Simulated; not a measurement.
# Calculated records

```xyz
3
Lattice="3.541 0.000 0.000 -1.771 3.067 0.000 0.000 0.000 34.484" Properties=species:S:1:pos:R:3 subject="The 1T-PtS2 monolayer between two gates" method="plane-wave DFT, PBE-D3(BJ), built-in PAW (and 1 further level or step)" program="unnamed code" settings_of_one_run="cutoff 420 eV, 48×48×1 k-mesh, Fermi-Dirac occupations, smearing width 0.02585 eV, 1 layers, stack 1T-PtS2 monolayer, gates two, alike, added electrons 0, PAW set soft 2, distance from the layer to a gate 5 Å" cost="12 runs, 24 min in all on 4 threads of Intel Xeon at 2.50GHz (Skylake/Cascade Lake), shared host (the runs of this entry)" notes="Spin-orbit coupling is left out, which matters for the bands of elements this heavy." gap_with_uncharged_gates="1.81 eV" gate_voltage_at_10x1e13_holes_per_cm2="-4.51 V" fermi_level_shift_at_10x1e13_holes_per_cm2="-0.91 eV" gate_voltage_at_10x1e13_electrons_per_cm2="+4.44 V" fermi_level_shift_at_10x1e13_electrons_per_cm2="+0.93 eV" total_capacitance_near_8x1e13_holes_per_cm2="4.39 µF/cm²" mean_quantum_capacitance_near_0p5x1e13_holes_per_cm2="1.9 µF/cm²"
S     1.771    1.022   16.000
Pt    0.000    0.000   17.242
S     0.000    2.045   18.484
```

[Logs are printed without paths, hosts, clocks, repeated set-up lines and the standing remarks that a program may print on its own settings, such as how far it seeks lower states.]

[Hosts, paths, dates, database ids (printed as entryN), source tags and the programs' standing remarks are cut or masked in the printed files.]

[Maps of the electrostatic potential energy from the program leave out the sawtooth potential of an applied field or a dipole correction, so their vacuum need not be flat; planar profiles and work functions include it.]
